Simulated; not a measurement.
## Band gap of Ge2MoN4 (MoSi2N4-type monolayer) from density functionals to GW

Aim: the gap of Ge2MoN4 (MoSi2N4-type monolayer) at several levels of theory on one structure, with the time that each takes.

Calculated with an electronic-structure code; density functionals, hybrids and G0W0, plane waves, PAW.

## (1) Starting point

The cell holds 7 atoms: 1 Mo, 4 N and 2 Ge. Cell: a = 2.974 Å, b = 2.974 Å, c = 37.700 Å, α = 90.0°, β = 90.0°, γ = 120.0°. Vacuum lies along c.

The structure was relaxed with LDA. The runs that relaxed it are not among those shown. The Coulomb interaction is cut off across the vacuum.

The logs state that the PAW files were generated under PBE.

## (2) LDA on the 9×9×1 mesh

Levels along a band path and on the mesh show where this functional puts the band edges.

This step: DFT, LDA, plane waves, PAW; PAW set soft_1.

Contents of input.yaml:

```yaml
crystal:
  lattice:
    - [2.9743497379, 0.0, 0.0]
    - [-1.4871748689, 2.5758624327, 0.0]
    - [0.0, 0.0, 37.7]
  atoms:
    - { symbol: Mo, position: [0.0, 0.0, 0.5] }
    - { symbol: "N", position: [0.3333333333, 0.6666666667, 0.5317146755] }
    - { symbol: "N", position: [0.3333333333, 0.6666666667, 0.4682853245] }
    - { symbol: Ge, position: [0.3333333333, 0.6666666667, 0.5806690192] }
    - { symbol: Ge, position: [0.3333333333, 0.6666666667, 0.4193309808] }
    - { symbol: "N", position: [0.6666666667, 0.3333333333, 0.5964224723] }
    - { symbol: "N", position: [0.6666666667, 0.3333333333, 0.4035775277] }
  periodic: [true, true, false]
kpoints:
  mp_grid: { grid: [9, 9, 1] }
  band_path:
    path:
      - [0, 0, 0]
      - [0.5, 0, 0]
      - [0.3333333333333, 0.3333333333333, 0]
      - [0, 0, 0]
    npoints: 10
hamiltonian:
  xc: lda
  pseudopotentials: { kind: paw, paw: { folder: soft_1 }, xc_functional: pbe }
scf:
  occupations: { method: fermi_dirac, width: 0.02 }
  n_extra_bands: 6
output:
  eigenvalues: true
  write_density: true
  write_potential: true
  elf: true
  volumetric_format: npy
```

Command:

```bash
dft run input.yaml --threads 4 --pin off --max-ram 17510MiB --backend cpu --events-out ev --progress --plain --runs-dir out
```

Numbers of over 12 decimals in the logs are rounded to 6 here.

The program printed:

```text
scf.n_extra_bands = 6 over 31 filled bands (N_el = 62.0): the run solves 37 bands
Engine: dft, aarch64-unknown-linux-gnu
Pseudopotentials: kind: paw
Pseudopotential: Mo, paw, valence charge 14, recommended cutoff 420 eV (normal), soft_1/Mo.paw
Pseudopotential: N, paw, valence charge 5, recommended cutoff 420 eV (normal), soft_1/N.paw
Pseudopotential: Ge, paw, valence charge 14, recommended cutoff 420 eV (normal), soft_1/Ge.paw
Functional definition: SPW92
  exchange = slater_x
  correlation = pw_c
Crystal: 7 atoms, lattice volume = 288.839 Å³
Basis set: ecut = 420 eV, 5513 PW (Γ)
Bands: 37, of which v1, the nominal top of the filled ones, is band 31 counted from 1 (30 counted from 0)
Symmetry: 12 space group operations
Space group: P-6m2 (ITA 187), of the structure as read, at distance tolerance 6.6e-5 Å
k-points: 12 of 81 (time reversal used)
Non-local potential: Mo, projectors of the file, l = 0: 3, l = 1: 2, l = 2: 2, l = 3: 1
Non-local potential: N, projectors of the file, l = 0: 2, l = 1: 2, l = 2: 1
Non-local potential: Ge, projectors of the file, l = 0: 2, l = 1: 2, l = 2: 3, l = 3: 1
PAW form: soft (Blöchl's): semilocal exchange-correlation on the pseudo side does not see the compensation charge
PAW frozen core: Mo, regenerated for the run's functional, and the local potential with it (the file was generated under x = pbe(κ = 0.804, μ = 0.219515), c = pbe(β = 0.066725))
PAW frozen core: N, regenerated for the run's functional, and the local potential with it (the file was generated under x = pbe(κ = 0.804, μ = 0.219515), c = pbe(β = 0.066725))
PAW frozen core: Ge, regenerated for the run's functional, and the local potential with it (the file was generated under x = pbe(κ = 0.804, μ = 0.219515), c = pbe(β = 0.066725))
PAW one-centre angular grid: Mo, 590 points (default); XC on 64 Gauss nodes
PAW one-centre angular grid: N, 110 points (default); XC on 64 Gauss nodes
PAW one-centre angular grid: Ge, 590 points (default); XC on 64 Gauss nodes
Initial density: superposition of atomic densities (neutral atoms: chi_scale 0, normalization atom)
Initial wavefunctions: pseudopotential atomic-orbital guess
Functional: x = slater, c = lda
SCF iter   1: F=—  HF=-14781.401486 eV  |F-HF|=—  |Δ(HF+E_count)|=         —  Δρ=9.97e-2  dr2=3.37e1  ethr=3.10e-3  ⟨swp⟩=13.2  Hψ=3016  notcnv=0
preconditioner: auto → Resta (q_TF=auto, 2.111 Å⁻¹)  ε∞=1.8  [insulator: Δε(μ)=1.239 eV  Ē_g=18.149 eV  σ=0.020 eV  W_gap=1.00  n_scr=24 (ndim 8)  ℏωp=16.1 eV  f_vac=0.716  D(μ)=0.00/eV (n_scr^D=0)  ε∞_Penn≈1.8  vacuum switching on, ρ_ref=2.4e-2 e/Å³]
SCF iter   2: F=—  HF=-14775.522619 eV  |F-HF|=—  |Δ(HF+E_count)|=    5.88e0  Δρ=6.89e-2  dr2=2.15e1  ethr=3.10e-3  ⟨swp⟩=5.7  Hψ=1529  notcnv=0  defer=23
preconditioner: auto → LDOS  [insulator: Δε(μ)=0.187 eV  Ē_g=16.779 eV  σ=0.020 eV  W_gap=0.83  n_scr=24 (ndim 8)  ℏωp=16.1 eV  f_vac=0.721  D(μ)=1.03/eV (n_scr^D=8)  ε∞_Penn≈1.9  β→1.0]
SCF iter   3: F=—  HF=-14772.586532 eV  |F-HF|=—  |Δ(HF+E_count)|=    2.94e0  Δρ=1.57e-2  dr2=7.32e-1  ethr=3.10e-3  ⟨swp⟩=4.8  Hψ=1260  notcnv=0  defer=17
SCF iter   4: F=—  HF=-14772.573494 eV  |F-HF|=—  |Δ(HF+E_count)|=   1.30e-2  Δρ=1.20e-2  dr2=8.74e-1  ethr=1.18e-3  ⟨swp⟩=4.7  Hψ=1152  notcnv=0  defer=17
SCF iter   5: F=—  HF=-14772.446066 eV  |F-HF|=—  |Δ(HF+E_count)|=   1.27e-1  Δρ=4.82e-3  dr2=2.36e-1  ethr=1.18e-3  ⟨swp⟩=4.8  Hψ=916  notcnv=0  defer=18
SCF iter   6: F=—  HF=-14772.411682 eV  |F-HF|=—  |Δ(HF+E_count)|=   3.44e-2  Δρ=1.75e-3  dr2=3.29e-2  ethr=3.81e-4  ⟨swp⟩=3.8  Hψ=785  notcnv=0  defer=19
SCF iter   7: F=—  HF=-14772.407780 eV  |F-HF|=—  |Δ(HF+E_count)|=   3.90e-3  Δρ=4.73e-4  dr2=6.63e-4  ethr=5.30e-5  ⟨swp⟩=4.8  Hψ=940  notcnv=0  defer=19
SCF iter   8: F=—  HF=-14772.408015 eV  |F-HF|=—  |Δ(HF+E_count)|=   2.34e-4  Δρ=1.79e-4  dr2=1.05e-4  ethr=1.07e-6  ⟨swp⟩=3.6  Hψ=1091  notcnv=0  defer=19
SCF iter   9: F=—  HF=-14772.408004 eV  |F-HF|=—  |Δ(HF+E_count)|=   1.07e-5  Δρ=8.36e-5  dr2=2.84e-5  ethr=1.70e-7  ⟨swp⟩=3.8  Hψ=1102  notcnv=0  defer=19
SCF iter  10: F=—  HF=-14772.408143 eV  |F-HF|=—  |Δ(HF+E_count)|=   1.39e-4  Δρ=2.03e-5  dr2=1.89e-6  ethr=4.59e-8  ⟨swp⟩=2.8  Hψ=893  notcnv=0  defer=19
SCF iter  11: F=-14772.408143 eV  HF=-14772.408143 eV  |F-HF|=3.61e-8  |Δ(HF+E_count)|=   1.08e-7  Δρ=4.99e-6  dr2=7.16e-8  ethr=1.61e-10  ⟨swp⟩=16.8  Hψ=2888  notcnv=0
SCF 1 converged in 11 iterations: F = -14772.408143 eV  dr2 = 7.16e-8
[...]
NSCF: frozen V_eff on 31 k-points
WARN: The output density's exchange-correlation potential varies sharply where the density is thin. Do not read a vacuum level from v_tot or v_xc, or from such a field of the output density. On a cell that repeats whose density bears no net charge and no dipole along the vacuum's axis use v_es (v_loc + v_h of the components); under efield.dipole_correction with no amplitude use v_es + v_field, which holds any externa [...]
SCF converged after 11 iterations
Free energy (F): -14772.408143 eV
Harris-Foulkes:  -14772.408143 eV  (|F-HF|=3.61e-8)
Internal energy: -14772.408143 eV  (E = F + TS)
E sigma→0 (E₀):  -14772.408143 eV
Fermi energy:    -5.206498 eV
--- Per-component energies (eV) ---
  E_band       = -1456.204482
  E_kinetic    = 1126.408261
  E_local      = -297718.050107  (includes V_loc(G=0)·N_el)
  E_nonlocal   = 750.889148
  E_hartree    = 147945.856631
  E_xc         = -552.337600
  E_vxc        = -649.525221  (∫ρ·V_xc dr)
  E_paw        = -7455.474978  (= ΣΔE_a)
  E_vpaw       = -857.659868  (= ΣTr[D̂ρ^β])
  E_aug_tail   = 0.003548  (compensation charges beyond the density's cutoff)
  E_ewald      = 141125.687310
  E_core_change = 4.609645  (= ΣΔE_core)
  E_smearing   = -0.000000  (= −TS)
  E_closure    = 0.000000  (closes the sum)
  Σ components = -14772.408143   (vs F -14772.408143, Δ=0.00e0)
--- Band table (eV; the first three rows and the last of 12) ---
  k-point 0: bands = [... 27 lower, -8.5023, -8.5023, -7.7114, -5.7120, -3.3876, -3.3225, -2.9656, -2.9656, ... 2 higher]
  k-point 1: bands = [... 27 lower, -8.8115, -8.7065, -7.5370, -5.8225, -3.6103, -3.2837, -2.9674, -2.6342, ... 2 higher]
  k-point 2: bands = [... 27 lower, -9.1534, -9.0869, -7.7108, -6.5961, -3.4042, -3.1203, -3.0142, -1.9072, ... 2 higher]
  k-point 11: bands = [... 27 lower, -8.6922, -8.3733, -8.1519, -6.4251, -4.6876, -2.3215, -1.5596, -0.9734, ... 2 higher]
```

Run time: 19 s. Hardware: 4 threads of Arm Neoverse N1, shared host; peak memory 0.68 GiB; 74 s of CPU time.

In the SCF lines HF is the Harris–Foulkes energy and dr2 the Hartree energy of the density residual, in eV; the loop may stop once dr2 is under the threshold and the program's other checks hold. Hψ counts applications of the Hamiltonian.

This step gave:

```
filled bands                    : 31
gap                             : 1.010 eV
valence top at                  : k = (0.050, 0.000, 0.000)
conduction bottom at            : K
least direct gap                : 1.738 eV
cell height                     : 37.70 Å
thickness between outer atoms   : 7.270 Å
ionisation potential (top face) : 5.697 eV
electron affinity (top face)    : 4.687 eV
```

Over mesh and path the gap is 1.010 eV, from k = (0.050, 0.000, 0.000) to k = (0.333, 0.333, 0.000). The least direct gap found is 1.738 eV, at k = (0.333, 0.333, 0.000). On the 9×9×1 mesh alone the same run gives 1.024 eV, so that mesh misses an edge of LDA: 1.024 − 1.010 = +0.014 eV. The program's warnings for this run: xc potential rough in thin density.

## (3) LDA+SOC on the 9×9×1 mesh

This run has two-component orbitals with spin-orbit coupling.

This step: DFT, LDA with spin-orbit coupling, plane waves, PAW; PAW set soft_1.

input.yaml: that of step 2 with these lines changed.

```diff
@@ -25,11 +25,10 @@
   xc: lda
-  pseudopotentials: { kind: paw, paw: { folder: soft_1 }, xc_functional: pbe }
+  pseudopotentials: { kind: paw_fr, paw: { folder: soft_1 }, xc_functional: pbe }
 scf:
   occupations: { method: fermi_dirac, width: 0.02 }
-  n_extra_bands: 6
+  n_extra_bands: 12
+magnetization:
+  noncollinear: true
+  spin_orbit: true
 output:
   eigenvalues: true
-  write_density: true
-  write_potential: true
-  elf: true
-  volumetric_format: npy
```

The program printed:

```text
[...]
non-collinear run that drives no moment, with spin-orbit: no starting moment large enough to seed its density (crystal.atoms[].spin), no starting occupations that ask for one, no magnetisation constraint and no magnetic field, so the semilocal B_xc is pinned to zero
Crystal: 7 atoms, lattice volume = 288.839 Å³
Basis set: ecut = 420 eV, 5513 PW (Γ)
Bands: 74, of which v1, the nominal top of the filled ones, is band 62 counted from 1 (61 counted from 0)
Symmetry: 12 space group operations + 12 with time reversal
[...]
k-points: 12 of 81 (time reversal used)
Projection manifold: j_resolved (fully-relativistic pseudo-atomic orbitals)
[...]
site 2: m = (+0.0000, +0.0000, +0.0000) μB, |m| = 0.0000 μB  (R = 0.76 Å)
  site 3: m = (+0.0000, +0.0000, +0.0000) μB, |m| = 0.0000 μB  (R = 0.75 Å)
  site 4: m = (+0.0000, +0.0000, +0.0000) μB, |m| = 0.0000 μB  (R = 0.75 Å)
  site 5: m = (+0.0000, +0.0000, +0.0000) μB, |m| = 0.0000 μB  (R = 0.75 Å)
  site 6: m = (+0.0000, +0.0000, +0.0000) μB, |m| = 0.0000 μB  (R = 0.75 Å)
Free energy (F): -14773.716601 eV
[...]
Internal energy: -14773.716601 eV  (E = F + TS)
E sigma→0 (E₀):  -14773.716601 eV
Fermi energy:    -5.206949 eV
[...]
--- Band table (eV; the first three rows and the last of 12) ---
  k-point 0: bands = [... 58 lower, -7.7118, -7.7118, -5.7121, -5.7121, -3.3918, -3.3918, -3.3227, -3.3227, ... 8 higher]
  k-point 1: bands = [... 58 lower, -7.5375, -7.5375, -5.8227, -5.8227, -3.6134, -3.6134, -3.2847, -3.2847, ... 8 higher]
  k-point 2: bands = [... 58 lower, -7.7112, -7.7112, -6.5954, -6.5954, -3.4159, -3.4159, -3.1210, -3.1210, ... 8 higher]
  k-point 11: bands = [... 58 lower, -8.1546, -8.1473, -6.4941, -6.3544, -4.6898, -4.6869, -2.4046, -2.2405, ... 8 higher]
[key lines of the parts left out:]
SCF converged after 11 iterations
Magnetization: |M| = 0.0000 μB,  M = (+0.0000, +0.0000, +0.0000) μB
```

Run time: 2.1 min. Hardware: 4 threads; peak memory 2 GiB.

This step gave:

* filled bands: 62
* gap: 1.008 eV
* valence top at: k = (0.050, 0.000, 0.000)
* conduction bottom at: K
* least direct gap: 1.665 eV
* cell height: 37.70 Å
* thickness between outer atoms: 7.270 Å
* ionisation potential (top face): 5.697 eV
* electron affinity (top face): 4.690 eV

Over mesh and path the gap is 1.008 eV, from k = (0.050, 0.000, 0.000) to k = (0.333, 0.333, 0.000). The least direct gap found is 1.665 eV, at k = (0.333, 0.333, 0.000). On the 9×9×1 mesh alone the same run gives 1.022 eV, so that mesh misses an edge of LDA+SOC: 1.022 − 1.008 = +0.014 eV. LDA+SOC against LDA: 1.008 − 1.010 = −0.002 eV, with the same mesh, set of files (read in its fully relativistic form for the spin-orbit run) and cutoff, and both edges at the same k points.

## (4) HSE06 on the 6×6×1 mesh

HSE06 mixes in a quarter of exact exchange at short range.

This step: DFT, HSE06, plane waves, PAW; PAW set soft_1.

input.yaml: that of step 3 with these lines changed.

```diff
@@ -15,20 +15,22 @@
 kpoints:
-  mp_grid: { grid: [9, 9, 1] }
+  mp_grid: { grid: [6, 6, 1] }
   band_path:
     path:
-      - [0, 0, 0]
-      - [0.5, 0, 0]
-      - [0.3333333333333, 0.3333333333333, 0]
-      - [0, 0, 0]
-    npoints: 10
+      - [0.0, 0.0, 0.0]
+      - [0.5, 0.0, 0.0]
+      - [0.3333333333, 0.3333333333, 0.0]
+      - [0.05, 0.0, 0.0]
+    npoints: 1
 hamiltonian:
-  xc: lda
-  pseudopotentials: { kind: paw_fr, paw: { folder: soft_1 }, xc_functional: pbe }
+  xc: hse06
+  pseudopotentials: { kind: paw, paw: { folder: soft_1 } }
 scf:
-  occupations: { method: fermi_dirac, width: 0.02 }
-  n_extra_bands: 12
-magnetization:
-  noncollinear: true
-  spin_orbit: true
+  occupations: { method: fixed }
+  n_extra_bands: 6
+  convergence: { dr2_threshold: 1.0e-10 }
 output:
   eigenvalues: true
+  write_density: true
+  write_potential: true
+  elf: true
+  volumetric_format: npy
```

The program printed:

```text
[...]
davidson cushion auto → on  (no smearing: the cushion is to keep the highest requested band from converging to the state above it; pin scf.eigensolver.cushion to override)
Crystal: 7 atoms, lattice volume = 288.839 Å³
Basis set: ecut = 420 eV, 5513 PW (Γ)
Bands: 37, of which v1, the nominal top of the filled ones, is band 31 counted from 1 (30 counted from 0)
Symmetry: 12 space group operations
[...]
k-points: 7 of 36 (time reversal used)
[...]
k-point 0: bands = [... 27 lower, -8.9940, -8.9940, -8.2167, -5.8148, -2.5368, -2.3753, -2.1754, -2.1754, ... 2 higher]
  k-point 1: bands = [... 27 lower, -9.5447, -9.4607, -8.1270, -6.4219, -2.7948, -2.3617, -2.3452, -1.3816, ... 2 higher]
  k-point 2: bands = [... 27 lower, -9.6430, -9.1963, -8.4314, -7.3219, -2.5994, -2.5392, -2.0855, -1.1048, ... 2 higher]
  k-point 6: bands = [... 27 lower, -9.2887, -9.1540, -8.8653, -6.5365, -4.4247, -1.4732, -0.5409, 0.0310, ... 2 higher]
  the weakly bound empty levels are not read free of the cell's end (exact_exchange)
[key lines of the parts left out:]
Free energy (F): -15086.811326 eV
Fermi energy:    -5.814765 eV
```

It took 2.4 min on 4 threads; peak memory 4.1 GiB.

This step gave:

| Item | Value |
| --- | --- |
| gap | 1.390 eV |
| valence top at | Γ |
| conduction bottom at | K |
| least direct gap | 2.112 eV |
| ionisation potential (top face) | 5.815 eV |
| electron affinity (top face) | 4.425 eV |
| exact-exchange fraction | 0.25 |

Over mesh and listed points the gap is 1.390 eV, from k = Γ to k = (0.333, 0.333, 0.000). The least direct gap found is 2.112 eV, at k = (0.333, 0.333, 0.000). HSE06 against LDA: 1.390 − 1.010 = +0.380 eV. The runs also differ in mesh (9×9×1 and 6×6×1), and the valence top lies at another k point, so how much of this comes from the functional alone is not known. The program's warnings for this run: metallic iterate; xc potential rough in thin density.

## (5) PBE0 on the 6×6×1 mesh

PBE0 mixes in a quarter of exact exchange at all distances.

This step: DFT, PBE0, plane waves, PAW; PAW set soft_1.

input.yaml: that of step 4 with these lines changed.

```diff
@@ -24,3 +24,3 @@
 hamiltonian:
-  xc: hse06
+  xc: pbe0
   pseudopotentials: { kind: paw, paw: { folder: soft_1 } }
@@ -29,3 +29,2 @@
   n_extra_bands: 6
-  convergence: { dr2_threshold: 1.0e-10 }
 output:
```

The program printed:

```text
[...]
Crystal: 7 atoms, lattice volume = 288.839 Å³
Basis set: ecut = 420 eV, 5513 PW (Γ)
Bands: 37, of which v1, the nominal top of the filled ones, is band 31 counted from 1 (30 counted from 0)
Symmetry: 12 space group operations
[...]
k-points: 7 of 36 (time reversal used)
[...]
k-point 0: bands = [... 27 lower, -9.3781, -9.3781, -8.6081, -6.1691, -2.1900, -2.0202, -1.8167, -1.8167, ... 2 higher]
  k-point 1: bands = [... 27 lower, -9.9417, -9.8518, -8.5159, -6.7992, -2.4441, -2.0014, -1.9852, -1.0096, ... 2 higher]
  k-point 2: bands = [... 27 lower, -10.0533, -9.5966, -8.8260, -7.7155, -2.2358, -2.1814, -1.7194, -0.7346, ... 2 higher]
  k-point 6: bands = [... 27 lower, -9.6910, -9.5591, -9.2651, -6.8829, -4.1205, -1.1024, -0.1600, 0.4046, ... 2 higher]
  the weakly bound empty levels are not read free of the cell's end (exact_exchange)
[key lines of the parts left out:]
Free energy (F): -15086.665412 eV
Fermi energy:    -6.169117 eV
```

Wall time 2.4 min (4 threads); peak memory 4.1 GiB.

This step gave:

* gap: 2.049 eV
* valence top at: Γ
* conduction bottom at: K
* least direct gap: 2.762 eV
* ionisation potential (top face): 6.169 eV
* electron affinity (top face): 4.120 eV
* exact-exchange fraction: 0.25

Over mesh and listed points the gap is 2.049 eV, from k = Γ to k = (0.333, 0.333, 0.000). The least direct gap found is 2.762 eV, at k = (0.333, 0.333, 0.000). PBE0 against HSE06: 2.049 − 1.390 = +0.659 eV, with the same mesh, files and cutoff, and both edges at the same k points. The program's warnings for this run: metallic iterate; xc potential rough in thin density.

## (6) G0W0@LDA, 6×6×1 mesh, 343 empty bands, screening to 65 eV, PAW set soft_1 files

G0W0 replaces the xc potential by a self-energy built once from the orbitals of the start. Levels are corrected in the window of bands that the input names, at points of the mesh.

This step: G0W0 on LDA, plane waves, PAW; PAW set soft_1.

input.yaml: that of step 5 with these lines changed.

```diff
@@ -16,20 +16,13 @@
   mp_grid: { grid: [6, 6, 1] }
-  band_path:
-    path:
-      - [0.0, 0.0, 0.0]
-      - [0.5, 0.0, 0.0]
-      - [0.3333333333, 0.3333333333, 0.0]
-      - [0.05, 0.0, 0.0]
-    npoints: 1
 hamiltonian:
-  xc: pbe0
-  pseudopotentials: { kind: paw, paw: { folder: soft_1 } }
+  xc: lda
+  pseudopotentials: { kind: paw, paw: { folder: soft_1 }, xc_functional: pbe }
 scf:
   occupations: { method: fixed }
-  n_extra_bands: 6
-output:
-  eigenvalues: true
-  write_density: true
-  write_potential: true
-  elf: true
-  volumetric_format: npy
+  convergence: { dr2_threshold: 1.0e-10 }
+gw:
+  n_empty_bands: 343
+  ecut_chi: 65.0
+  qp_bands: [v2, c2]
+  qp_kpoints: band_edges
+  screening: { model: contour_deformation }
```

The program printed:

```text
[...]
Crystal: 7 atoms, lattice volume = 288.839 Å³
Basis set: ecut = 420 eV, 5513 PW (Γ)
Bands: 38, of which v1, the nominal top of the filled ones, is band 31 counted from 1 (30 counted from 0)
Symmetry: 12 space group operations
[...]
k-points: 7 of 36 (time reversal used)
[...]
1    33     -3.1949   -13.8599    -4.6566   -19.7115  0.7524    -1.9421    -1.9999  root
[...]
6    30     -8.1527   -21.3876     3.6389   -17.4428  0.7316    -8.4600    -8.4586  root
     6    31     -6.4291   -20.6598     0.8650   -20.2328  0.7449    -5.9944    -5.9912  root
     6    32     -4.6961   -17.0088    -3.1973   -21.3226  0.7395    -3.5444    -3.5797  root
     6    33     -2.3247   -15.6733    -5.0862   -21.9760  0.7262    -1.0280    -1.1083  root
[key lines of the parts left out:]
SCF converged after 14 iterations
Free energy (F): -14772.405742 eV
Fermi energy:    -5.717444 eV
```

Wall time 5.8 min (4 threads); peak memory 3.1 GiB; 22 min of CPU time.

This step gave:

```
bands summed                                    : 374
plane waves in the screening matrix             : 283
G0W0 gap over the corrected points              : 1.700 eV
k of the valence top                            : 0, 0, 0
k of the conduction bottom                      : 0.3333, 0.3333, 0
starting gap on the mesh                        : 1.021 eV
Z at the valence top                            : 0.7503
Z at the conduction bottom                      : 0.7395
least direct G0W0 gap over the corrected points : 2.412 eV
```

Over 6 of 7 irreducible mesh points the G0W0 gap is 1.700 eV, from k = Γ to k = (0.333, 0.333, 0.000). The LDA gap of this run on the mesh is 1.021 eV. The two states that bound the G0W0 gap lie that far apart at the start, so the correction of the gap is 1.700 − 1.021 = +0.679 eV. The program's warnings for this run: metallic iterate.

[end of part 1 of 2]

[Paths, hosts, dates, memory and timing lines, banners, echoed tables and standing remarks are left out of the program output.]

[Logs are printed without paths, hosts, clocks, repeated set-up lines and the standing remarks that a program may print on its own settings, such as how far it seeks lower states.]

[Runs of the session that timed out or met a known fault of the program may be left out.]

[Cells called generated may have been cut or substituted from an entry of the Crystallography Open Database or the Materials Project.]

[Hosts, paths, dates, database ids (printed as entryN), source tags and the programs' standing remarks are cut or masked in the printed files.]
